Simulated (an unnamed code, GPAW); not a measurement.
# propane-1,3-diamine between two Pd chains: relaxation, then transmission at several levels, part 2 of 5

How well does propane-1,3-diamine between two Pd chains conduct once its atoms have relaxed, and how much do cheaper levels lose?

GPAW 26.7.0 and the unnamed code; unnamed-code plane waves; relaxation of the junction with the lead ends held; PAW set soft_1 (the session's first sound run).

So far. Step 2 (Relaxation): The relaxation lowered the energy of the cell by 0.812 eV.

**3. Plane waves, PBE**

A plane-wave run comes first: its basis does not favour the atoms, so it serves as the reference for the orbital bases.

This step: unnamed-code plane waves; Landauer transmission by layers, zero bias; PAW set soft_1 (unnamed code).

Contents of input.yaml:

```yaml
crystal:
  lattice:
    - [9.9799215325, 0.0, 0.0]
    - [0.0, 9.0, 0.0]
    - [0.0, 0.0, 45.9452029616]
  atoms:
    - { symbol: Pd, position: [0.5, 0.5, 0.0272063223] }
    - { symbol: Pd, position: [0.5, 0.5, 0.0816189669] }
    - { symbol: Pd, position: [0.5, 0.5, 0.1360316115] }
    - { symbol: Pd, position: [0.5, 0.5, 0.1904442561] }
    - { symbol: Pd, position: [0.5, 0.5, 0.2448569007] }
    - { symbol: Pd, position: [0.5, 0.5, 0.2992695453] }
    - { symbol: Pd, position: [0.3931200079, 0.5001912035, 0.3480965571] }
    - { symbol: Pd, position: [0.4819130787, 0.500087334, 0.399658029] }
    - { symbol: H, position: [0.3422424734, 0.4101037843, 0.4443857071] }
    - { symbol: H, position: [0.3436086613, 0.5918527491, 0.4444683838] }
    - { symbol: "N", position: [0.4045856508, 0.5004050461, 0.4446091135] }
    - { symbol: H, position: [0.5508459777, 0.4008296721, 0.4710365753] }
    - { symbol: H, position: [0.5522161627, 0.5967323705, 0.4711401336] }
    - { symbol: C, position: [0.4860061369, 0.4993335135, 0.4718081223] }
    - { symbol: H, position: [0.3352208804, 0.4020356726, 0.5000203917] }
    - { symbol: H, position: [0.336661151, 0.5985327611, 0.5001235144] }
    - { symbol: C, position: [0.4020725915, 0.4996883207, 0.5000625346] }
    - { symbol: C, position: [0.4861555793, 0.4985541319, 0.5282965547] }
    - { symbol: H, position: [0.5525522473, 0.5957852631, 0.5290304546] }
    - { symbol: H, position: [0.5508161334, 0.3998814068, 0.5289731139] }
    - { symbol: "N", position: [0.4048617934, 0.4992466681, 0.5555123937] }
    - { symbol: H, position: [0.3439373805, 0.5907307419, 0.5557230252] }
    - { symbol: H, position: [0.3424715542, 0.4089841182, 0.5556956905] }
    - { symbol: Pd, position: [0.4822980497, 0.49856495, 0.6004477422] }
    - { symbol: Pd, position: [0.3928024079, 0.5011392691, 0.651943632] }
    - { symbol: Pd, position: [0.5, 0.5, 0.7007304547] }
    - { symbol: Pd, position: [0.5, 0.5, 0.7551430993] }
    - { symbol: Pd, position: [0.5, 0.5, 0.8095557439] }
    - { symbol: Pd, position: [0.5, 0.5, 0.8639683885] }
    - { symbol: Pd, position: [0.5, 0.5, 0.9183810331] }
    - { symbol: Pd, position: [0.5, 0.5, 0.9727936777] }
kpoints:
  mp_grid: { grid: [1, 1, 2] }
hamiltonian:
  xc: pbe
  pseudopotentials: { kind: paw, paw: { folder: soft_1 } }
scf:
  occupations: { method: fermi_dirac, width: 0.1 }
output:
  transmission:
    leads: [[0, 1]]
    e_range: [-2, 2]
    de: 0.025
    kmesh: [1, 1]
    reduced_basis: true
  write_potential: true
  write_density: true
  volumetric_format: npy
```

The run is started by

```console
$ dft run input.yaml --threads 4 --pin off --max-ram 8192MiB --backend cpu --events-out ev --progress --plain --runs-dir out
```

Numbers of over 12 decimals in the logs are rounded to 6 here.

The program printed:

```text
[...]
Crystal: 31 atoms, lattice volume = 4126.766 Å³
Basis set: ecut = 420 eV, 80679 PW (Γ)
Bands: 192, of which v1, the nominal top of the filled ones, is band 160 counted from 1 (159 counted from 0)
Symmetry: 1 space group operations
[...]
k-points: 2
[...]
SCF iter   1: F=—  HF=-113232.327070 eV  |F-HF|=—  |Δ(HF+E_count)|=         —  Δρ=4.59e-2  dr2=1.14e2  ethr=3.10e-3  ⟨swp⟩=15.0  Hψ=2255  notcnv=0
[...]
SCF iter  16: F=-113209.858211 eV  HF=-113209.858212 eV  |F-HF|=5.70e-8  |Δ(HF+E_count)|=   3.68e-9  Δρ=9.41e-7  dr2=7.03e-8  ethr=3.13e-11  ⟨swp⟩=21.0  Hψ=1569  notcnv=0
[...]
SCF 1 converged in 16 iterations: F = -113209.858211 eV  dr2 = 7.03e-8
[...]
transmission: 58 of 348 steps passed
transmission: 116 of 348 steps passed
[...]
transmission: 348 of 348 steps passed
WARN: The output density's exchange-correlation potential varies sharply where the density is thin. Do not read a vacuum level from v_tot or v_xc, or from such a field of the output density. On a cell that repeats whose density bears no net charge and no dipole along the vacuum's axis use v_es (v_loc + v_h of the components); under efield.dipole_correction with no amplitude use v_es + v_field, which holds any externa [...]
SCF converged after 16 iterations
Free energy (F): -113209.858211 eV
[...]
Internal energy: -113208.195486 eV  (E = F + TS)
E sigma→0 (E₀):  -113209.026849 eV
Entropy (-TS):   -1.662725 eV (-53.636 meV/atom)
Fermi energy:    -3.243511 eV
[...]
--- Band table (eV) ---
  k-point 0: bands = [... 156 lower, -3.3598, -3.3540, -3.3422, -3.2427, -3.2295, -3.2029, -3.1661, -3.1397, ... 28 higher]
  k-point 1: bands = [... 156 lower, -3.3626, -3.3451, -3.3434, -3.2429, -3.2257, -3.1996, -3.1700, -3.1397, ... 28 higher]
--- Transmission ---
  basis      : 795 plane waves across, 58 finite elements along
  points     : 1, standing for a mesh of 1 x 1
  filling    : by the input's occupations and mesh, since the crystals that have channels conduct as metals do. If one of these is a semiconductor, that mesh has misplaced its level
  energies   : 161 from -2.000000 to 2.000000 eV about the Fermi level, 0.025000 eV apart; the leads are filled to 0.000000 eV, and channels, transmission and decay are at 0.000000 eV
  crystal 0  : Pd1, at the sites [0, 1], period 2.5000 Å, over 30.00 Å; its Hamiltonian steps by up to 1.9 meV
    offset         : up to 0.0000 Å between an atom of the period and one for which it stands
    filled         : 11.1 meV under the level at which it is neutral
    channels       : 4.000000e0 a spin
    conductance    : 3.4408e14 S/m² at 300 K; may be off by some 0.0 % by where its bands' edges are placed, 0.2 % from the distance to neutral
  junction   : crystal 0 to crystal 0, 0.70 to 44.14 Å
    transmission   : 1.816867e-2 a spin
    error estimate : 4.244649e-6 a spin from the reduction of the transverse basis, at the most 1.221257e-4 at -0.625000 eV
    conductance    : 1.6048e12 S/m² at 300 K (1.6046e12 on every other energy)
    error estimate : 0.0 % from the energy spacing and 0.1 % from band edges of the leads and from resonances (wavevectors taken as independent; lower de), 0.0 % from the reduction of the transverse basis, 0.8 % from the steps of its leads' Hamiltonians or their offsets (lay more layers), 2.5 % from the distance to neutral
    resistance     : 6.2021e-1 Ω µm² beyond half of each lead's own
```

Wall time 4.1 min (4 threads of Arm Neoverse V1, shared host); peak memory 7 GiB; 9.2 min of CPU time.

This step gave:

```
free energy                                             : -113209.8582 eV
lead level                                              : 0 eV from the Fermi level
transmission at the Fermi level (one spin)              : 0.01817
open channels of the lead at the Fermi level (one spin) : 4
step of the potential along the lead                    : 1.9 meV
offset of the lead                                      : 0 Å
filling of the lead less its bulk value, in size        : 11.1 meV
conductance                                             : 0.01860 G₀
```

One spin. Transmission, zone mean against energy, zero at the Fermi level:

energy (eV), transmission, zone mean and a bar:
```
   -2.000      0.002 
   -1.900      0.002 
   -1.800      0.003 
   -1.700      0.004 
   -1.600      0.006 #
   -1.500      0.010 ##
   -1.400      0.020 #####
   -1.300      0.042 ############
   -1.200      0.104 ##############################
   -1.100      0.030 ########
   -1.000      0.014 ####
   -0.900      0.008 ##
   -0.800      0.016 ####
   -0.700      0.028 ########
   -0.600      0.043 ############
   -0.525      0.058 #################
   -0.500      0.039 ###########
   -0.400      0.033 #########
   -0.325      0.061 #################
   -0.300      0.059 #################
   -0.200      0.021 ######
   -0.100      0.016 ####
    0.000      0.018 #####
    0.100      0.025 #######
    0.150      0.031 ########
    0.200      0.024 ######
    0.300      0.017 ####
    0.400      0.014 ####
    0.500      0.012 ###
    0.600      0.011 ###
    0.700      0.010 ##
    0.800      0.009 ##
    0.900      0.008 ##
    1.000      0.008 ##
    1.100      0.008 ##
    1.200      0.008 ##
    1.300      0.008 ##
    1.400      0.008 ##
    1.500      0.008 ##
    1.600      0.010 ##
    1.700      0.012 ###
    1.800      0.017 ####
    1.900      0.030 ########
    2.000      0.073 #####################
```

One spin. Table of open channels, zone mean by energy, zero at the Fermi level:

```
energy (eV)  open channels, zone mean
     -2.000                         3
     -1.800                         3
     -1.600                         3
     -1.400                         3
     -1.200                         3
     -1.000                         5
     -0.800                         5
     -0.600                         5
     -0.400                         4
     -0.200                         4
      0.000                         4
      0.200                         1
      0.400                         1
      0.600                         1
      0.800                         1
      1.000                         1
      1.200                         1
      1.400                         1
      1.600                         1
      1.800                         1
      2.000                         1
```

Crystal 0, spin -, k parallel (0, 0); distinct values, listed up to 1.5 1/Å. Im kz of the slowest decaying states against energy, zero at the Fermi level:

```
energy (eV)  decay 1 (Å⁻¹)  decay 2 (Å⁻¹)  decay 3 (Å⁻¹)  decay 4 (Å⁻¹)
    -2.0000          0.728          0.819          0.819           1.33
    -1.7500          0.666          0.702          0.703           1.31
    -1.5000          0.542          0.542          0.596           1.28
    -1.2500          0.242          0.244          0.515           1.26
    -1.0000          0.419           1.23           1.26           1.26
    -0.7500          0.291           1.21           1.23           1.23
    -0.5000          0.265          0.266           1.18           1.21
    -0.2500          0.519           1.16           1.18           1.18
     0.0000          0.656           1.13           1.15           1.15
     0.2500          0.117          0.118          0.143          0.751
     0.5000          0.205          0.205          0.266          0.825
     0.7500          0.255          0.255          0.347          0.883
     1.0000          0.288          0.289          0.411          0.932
     1.2500          0.310          0.311          0.464          0.974
     1.5000          0.323          0.324          0.509          0.957
     1.7500          0.328          0.330          0.548          0.921
     2.0000          0.325          0.327          0.582          0.884
```

Crystal 0, spin -, k parallel (0, 0). The Re kz of states that move upwards by energy, zero at the Fermi level:

```
energy (eV)  channel 1 (Å⁻¹)  channel 2 (Å⁻¹)  channel 3 (Å⁻¹)  channel 4 (Å⁻¹)  channel 5 (Å⁻¹)
    -2.0000           -0.781           -0.781            0.603                -                -
    -1.7500           -0.694           -0.694            0.646                -                -
    -1.5000           -0.616           -0.615            0.689                -                -
    -1.2500           -0.542           -0.542            0.735                -                -
    -1.0000           -0.470           -0.470            0.486            0.486            0.783
    -0.7500           -0.399           -0.398            0.818            0.818            0.837
    -0.5000           -0.325           -0.325           0.0748            0.899                -
    -0.2500           -0.244           -0.243            0.307            0.975                -
     0.0000           -0.141           -0.140            0.425             1.08                -
     0.2500            0.513                -                -                -                -
     0.5000            0.584                -                -                -                -
     0.7500            0.644                -                -                -                -
     1.0000            0.695                -                -                -                -
     1.2500            0.740                -                -                -                -
     1.5000            0.781                -                -                -                -
     1.7500            0.818                -                -                -                -
     2.0000            0.853                -                -                -                -
```

The electrostatic potential energy of an electron (with the applied field's), less the Fermi level, planar mean oscillates, so the rows of the table below give means over windows of 1 Å about each position, cut where the curve ends. Its first 14 maxima inside the range that stand out by 2 % of the span (Å: eV): 2.4: 5.06, 5.0: 5.05, 7.5: 5.05, 10.1: 5.01, 12.5: 4.96, 14.8: 4.71, 17.1: 4.43, 19.4: 3.61, 21.0: 2.50, 22.3: 2.45, 23.7: 2.45, 25.0: 2.50, 26.6: 3.61, 28.9: 4.43. Its first 14 minima: 1.3: 3.55, 3.7: 3.55, 6.3: 3.55, 8.8: 3.53, 11.2: 3.47, 13.8: 3.41, 16.1: 3.23, 18.4: 2.68, 20.5: 1.97, 21.7: 1.63, 23.0: 1.58, 24.3: 1.63, 25.4: 1.97, 27.6: 2.68.

Electrostatic potential energy of an electron (with the applied field's), less the Fermi level, planar mean against z; means over each step:

```
z (Å)  electrostatic potential energy of an electron (with the applied field's), less the Fermi level, planar mean (eV)
    0                                                                                                              4.92
    1                                                                                                              3.90
    2                                                                                                              4.54
    3                                                                                                              4.54
    4                                                                                                              3.89
    5                                                                                                              4.91
    6                                                                                                              3.89
    7                                                                                                              4.53
    8                                                                                                              4.53
    9                                                                                                              3.87
   10                                                                                                              4.87
   11                                                                                                              3.81
   12                                                                                                              4.44
   13                                                                                                              4.43
   14                                                                                                              3.72
   15                                                                                                              4.48
   16                                                                                                              3.44
   17                                                                                                              4.24
   18                                                                                                              3.24
   19                                                                                                              3.22
   20                                                                                                              2.81
   21                                                                                                              2.23
   22                                                                                                              2.06
   23                                                                                                              1.93
   24                                                                                                              2.04
   25                                                                                                              2.24
   26                                                                                                              2.89
   27                                                                                                              3.17
   28                                                                                                              3.32
   29                                                                                                              4.21
   30                                                                                                              3.46
   31                                                                                                              4.49
   32                                                                                                              3.69
   33                                                                                                              4.50
   34                                                                                                              4.37
   35                                                                                                              3.87
   36                                                                                                              4.87
   37                                                                                                              3.82
   38                                                                                                              4.60
   39                                                                                                              4.46
   40                                                                                                              3.93
   41                                                                                                              4.92
   42                                                                                                              3.84
   43                                                                                                              4.61
   44                                                                                                              4.47
   45                                                                                                              3.95
```

The valence density, planar mean oscillates, so the rows of the table below give means over windows of 1 Å about each position, cut where the curve ends. Its first 14 maxima inside the range that stand out by 2 % of the span (Å: e/Å³): 1.3: 0.194, 3.7: 0.195, 6.3: 0.192, 8.8: 0.195, 11.2: 0.194, 13.8: 0.195, 15.9: 0.194, 18.4: 0.196, 20.4: 0.0762, 21.7: 0.0631, 23.0: 0.0630, 24.3: 0.0631, 25.6: 0.0764, 27.6: 0.196. Its first 14 minima: 2.4: 0.0136, 5.0: 0.0134, 7.5: 0.0135, 10.1: 0.0135, 12.5: 0.0134, 14.9: 0.0190, 17.2: 0.0154, 19.5: 0.0166, 21.1: 0.0430, 22.3: 0.0404, 23.7: 0.0404, 24.8: 0.0429, 26.4: 0.0166, 28.7: 0.0155.

The valence density, planar mean by z; means over each step:

```
z (Å)  valence density, planar mean (e/Å³)
    0                               0.0202
    1                                0.135
    2                               0.0556
    3                               0.0555
    4                                0.135
    5                               0.0201
    6                                0.135
    7                               0.0555
    8                               0.0554
    9                                0.135
   10                               0.0199
   11                                0.135
   12                               0.0552
   13                               0.0552
   14                                0.136
   15                               0.0339
   16                                0.153
   17                               0.0298
   18                                0.121
   19                               0.0741
   20                               0.0457
   21                               0.0540
   22                               0.0507
   23                               0.0537
   24                               0.0515
   25                               0.0548
   26                               0.0428
   27                               0.0827
   28                                0.113
   29                               0.0342
   30                                0.151
   31                               0.0326
   32                                0.141
   33                               0.0483
   34                               0.0636
   35                                0.128
   36                               0.0204
   37                                0.141
   38                               0.0479
   39                               0.0634
   40                                0.128
   41                               0.0201
   42                                0.142
   43                               0.0475
   44                               0.0634
   45                                0.128
```

T at the Fermi level is 0.0182 of 4 open channels a spin.

[end of part 2 of 5]

[Logs are printed without paths, hosts, clocks, repeated set-up lines and the standing remarks that a program may print on its own settings, such as how far it seeks lower states.]

[Hosts, paths, dates, database ids (printed as entryN), source tags and the programs' standing remarks are cut or masked in the printed files.]
